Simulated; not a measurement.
# Simulated STM of Cu(100)-(2x1)-P, top site, part 4 of 4

What would an STM show on Cu(100)-(2x1)-P, top site at several biases?

Plane-wave DFT, PBE-D3(BJ), built-in PAW (the session's first sound run).

So far, work function, upper face (eV): step 2 (relaxing the slab, PBE D3(BJ)) 5.08; step 3 (images and spectra, PBE D3(BJ)) 5.12; step 4 (another functional: hamiltonian.xc = "lda") 5.31; step 5 (another functional: hamiltonian.xc = "r2scan") 5.27.

## (7) The same run with other settings: scf.eigensolver.kind = "davidson" and scf.n_extra_bands = 4

Level of this step: plane-wave DFT, PBE-D3(BJ), built-in PAW; Tersoff-Hamann images.

Another changed input: it repeats the earlier run that gave the images with scf.eigensolver.kind to davidson and scf.n_extra_bands from 20 to 4; its output block differs too.

input.yaml reads:

```yaml
crystal:
  lattice:
    - [5.1053109602, 0.0, 0.0]
    - [0.0, 2.5526554801, 0.0]
    - [0.0, 0.0, 24.8523313275]
  atoms:
    - { symbol: Cu, position: [0.25, 0.5, 0.3420202269] }
    - { symbol: Cu, position: [0.75, 0.5, 0.3420202269] }
    - { symbol: Cu, position: [0.0, 0.0, 0.414649228] }
    - { symbol: Cu, position: [0.5, 0.0, 0.414649228] }
    - { symbol: Cu, position: [0.2565132004, 0.5, 0.4861073795] }
    - { symbol: Cu, position: [0.7434867996, 0.5, 0.4861073795] }
    - { symbol: Cu, position: [0.0, 0.0, 0.5541114648] }
    - { symbol: Cu, position: [0.5, 0.0, 0.5622102158] }
    - { symbol: P, position: [0.0, 0.0, 0.6411683925] }
kpoints:
  mp_grid: { grid: [12, 24, 1] }
hamiltonian:
  xc: pbe
  dispersion: d3bj
scf:
  occupations: { method: fermi_dirac, width: 0.05 }
  convergence: { dr2_threshold: 1.0e-09 }
  n_extra_bands: 4
  eigensolver: { kind: davidson }
efield:
  axis: 3
  dipole_correction: true
  ramp_position: 0.97
  ramp_width: 0.06
output:
  band_densities: [{ e_range: [-1.0, 0] }, { e_range: [0, 1.0] }]
  write_potential: true
  write_density: true
  volumetric_format: npy
```

On the command line:

```
$ dft run input.yaml --threads 4 --pin off --max-ram 6144MiB --backend cpu --events-out ev --progress --plain --runs-dir out
```

Numbers of over 12 decimals in the logs are rounded to 6 here.

Output:

```text
[...]
Crystal: 9 atoms, lattice volume = 323.878 Å³
Basis set: ecut = 420 eV, 6363 PW (Γ)
Bands: 83, of which v1, the nominal top of the filled ones, is band 79 counted from 1 (78 counted from 0)
Symmetry: 4 space group operations
[...]
k-points: 91 of 288
[...]
SCF iter   1: F=—  HF=-53757.933145 eV  |F-HF|=—  |Δ(HF+E_count)|=         —  Δρ=2.71e-3  dr2=4.12e-1  ethr=1.77e-3  p=-0.058 e·Å  D=-3.24e-2 V/Å  ΔV_dip=0.81 eV  dr2_dipole=1.91e-1  V_vac-E_F(+/−)=5.20/4.39 eV  ⟨swp⟩=10.4  Hψ=34093  notcnv=0  reapply=2
[...]
SCF iter  14: F=-53757.922122 eV  HF=-53757.922122 eV  |F-HF|=3.49e-10  |Δ(HF+E_count)|=   1.26e-9  Δρ=1.71e-7  dr2=2.03e-10  ethr=4.08e-12 (applied; sched 1.00e-12)  p=-0.044 e·Å  D=-2.46e-2 V/Å  ΔV_dip=0.61 eV  dr2_dipole=5.68e-11  V_vac-E_F(+/−)=5.12/4.51 eV  ⟨swp⟩=2.0  Hψ=14769  notcnv=0
SCF 1 converged in 14 iterations: F = -53757.922122 eV  dr2 = 2.03e-10
[...]
NSCF: frozen V_eff on 91 k-points
efield: sawtooth ramp at fractional position 0.9700 (kept from the solve that this one continues, or follows in the run), width 0.0600; the density the first Hamiltonian is built on has a dipole p = -0.044 e·Å; the dipole correction subtracts the counter field D = -2.46e-2 V/Å, which shifts the + side's vacuum level by +0.61 eV against the − side's; the planar-averaged density in the ramp window peaks in size at 1.5e-5 e/Å³
[...]
SCF converged after 14 iterations
Free energy (F): -53757.922122 eV
[...]
Internal energy: -53757.896289 eV  (E = F + TS)
E sigma→0 (E₀):  -53757.909205 eV
Entropy (-TS):   -0.025833 eV (-2.870 meV/atom)
Fermi energy:    2.205074 eV
Dipole field:    D = -0.024579 V/Å  (p = -0.043993 e·Å, saw-weighted, corrected)
Work function:   Φ+ = 5.1239 eV   Φ− = 4.5130 eV
[...]
--- Band table (eV; the first three rows and the last of 91) ---
  k-point 0: bands = [... 75 lower, 0.7502, 0.7596, 0.8195, 1.7038, 1.8801, 2.1568, 2.5739, 2.8722]
  k-point 1: bands = [... 75 lower, 0.7530, 0.7803, 0.9354, 1.7713, 1.9279, 2.2221, 2.6426, 2.9231]
  k-point 2: bands = [... 75 lower, 0.7470, 0.8397, 1.1536, 1.9203, 2.0589, 2.4248, 2.8302, 3.0745]
  k-point 90: bands = [... 75 lower, 2.5735, 2.8558, 2.8832, 3.0863, 3.2046, 3.9953, 4.0410, 4.2282]
--- Band densities, each state counted as filled ---
  window                                       electrons  max residual (eV)  cut levels
  e_range: [-1, 0]                              3.395833             5.5e-6           0
  e_range: [0, 1]                               3.555556             5.2e-6           0
```

The job ended after 3.1 min (4 threads of Intel Xeon Platinum 8259CL at 2.50GHz (Skylake/Cascade Lake), shared host; peak memory 2.9 GiB).

This step gave:

```
energy at zero smearing        : -53757.9092 eV
work function, upper face      : 5.124 eV
work function, lower face      : 4.513 eV
dipole along the normal        : -0.04399 e·Å
decay constant at -1 V         : 1.366 Å⁻¹
decay constant at +1 V         : 1.233 Å⁻¹
step between the vacuum levels : 0.6109 eV
```

Tip height over the top atom over a1 and a2. Constant current at the density 1.852e-05 e/Å^3, sample bias -1 V.

Ten even steps from '0' (3.10 Å) to '9' (3.70 Å):
```
999876421012467899
999876421012467899
999876421012467899
998875421012457889
998875420002457889
998765320002356789
888765320002356788
888765320002356788
888765310001356788
888765320002356788
888765320002356788
998765320002356789
998875420002457889
998875421012457889
999876421012467899
999876421012467899
999876421012467899
999876421012467899
```
Columns: a1 from 0 to 0.944; rows upwards: a2 from 0 to 0.944.

Tip height over the top atom over a1 and a2. Constant current at the density 3.370e-05 e/Å^3, sample bias +1 V.

Ten even steps from '0' (3.09 Å) to '9' (3.72 Å):
```
999876532123567899
999876431113467899
999876431113467899
998875421012457889
888765421012456788
888765320002356788
887764320002346778
877654310001345677
877654310001345677
877654310001345677
887764320002346778
888765320002356788
888765421012456788
998875421012457889
999876431113467899
999876431113467899
999876532123567899
999876532123567899
```
Columns: a1 from 0 to 0.944; rows upwards: a2 from 0 to 0.944.

```
                                    quantity  this run  earlier run  difference
              work function, upper face (eV)     5.124        5.124      8.6e-5
              work function, lower face (eV)     4.513        4.513     -5.6e-5
               dipole along the normal (e·Å)  -0.04399     -0.04398     -1.0e-5
                decay constant at -1 V (Å⁻¹)     1.366        1.366     -1.9e-6
corrugation at -1 V, setpoint from 3.5 Å (Å)    0.5969       0.5969     -2.6e-9
                decay constant at +1 V (Å⁻¹)     1.233        1.233     -1.5e-6
corrugation at +1 V, setpoint from 3.5 Å (Å)    0.6296       0.6296     -2.9e-6
```

Nothing in the table moves by 0.01 in its unit (for the dipole 0.5 % and 5e-5 e·Å). The run took 14 SCF cycles against 12.

## (8) What came out

```json
{
 "work function": "5.12 eV",
 "filled states, sample bias -0.3 V, setpoint the mean density at 3.5 Å": "corrugation 0.66 Å, highest over P",
 "filled states, sample bias -1 V, setpoint the mean density at 3.5 Å": "corrugation 0.60 Å, highest over P",
 "filled states, sample bias -2 V, setpoint the mean density at 3.5 Å": "corrugation 0.57 Å, highest over P",
 "empty states, sample bias +0.3 V, setpoint the mean density at 3.5 Å": "corrugation 0.75 Å, highest over P",
 "empty states, sample bias +1 V, setpoint the mean density at 3.5 Å": "corrugation 0.63 Å, highest over P",
 "empty states, sample bias +2 V, setpoint the mean density at 3.5 Å": "corrugation 0.56 Å, highest over P"
}
```

The bright spots lie over P in the filled states and over P in the empty states, with corrugations from 0.56 to 0.75 Å. Between 3 and 5 Å the density falls as exp(−2κz) with κ from 1.14 to 1.38 Å⁻¹, so the current drops by a factor of 9.8 to 16 per ångström. The Tersoff-Hamann model takes an s-wave tip and leaves out forces between tip and sample. The in-plane cell was held at the value typed in, not relaxed.

[Logs are printed without paths, hosts, clocks, repeated set-up lines and the standing remarks that a program may print on its own settings, such as how far it seeks lower states.]

[Hosts, paths, dates, database ids (printed as entryN), source tags and the programs' standing remarks are cut or masked in the printed files.]
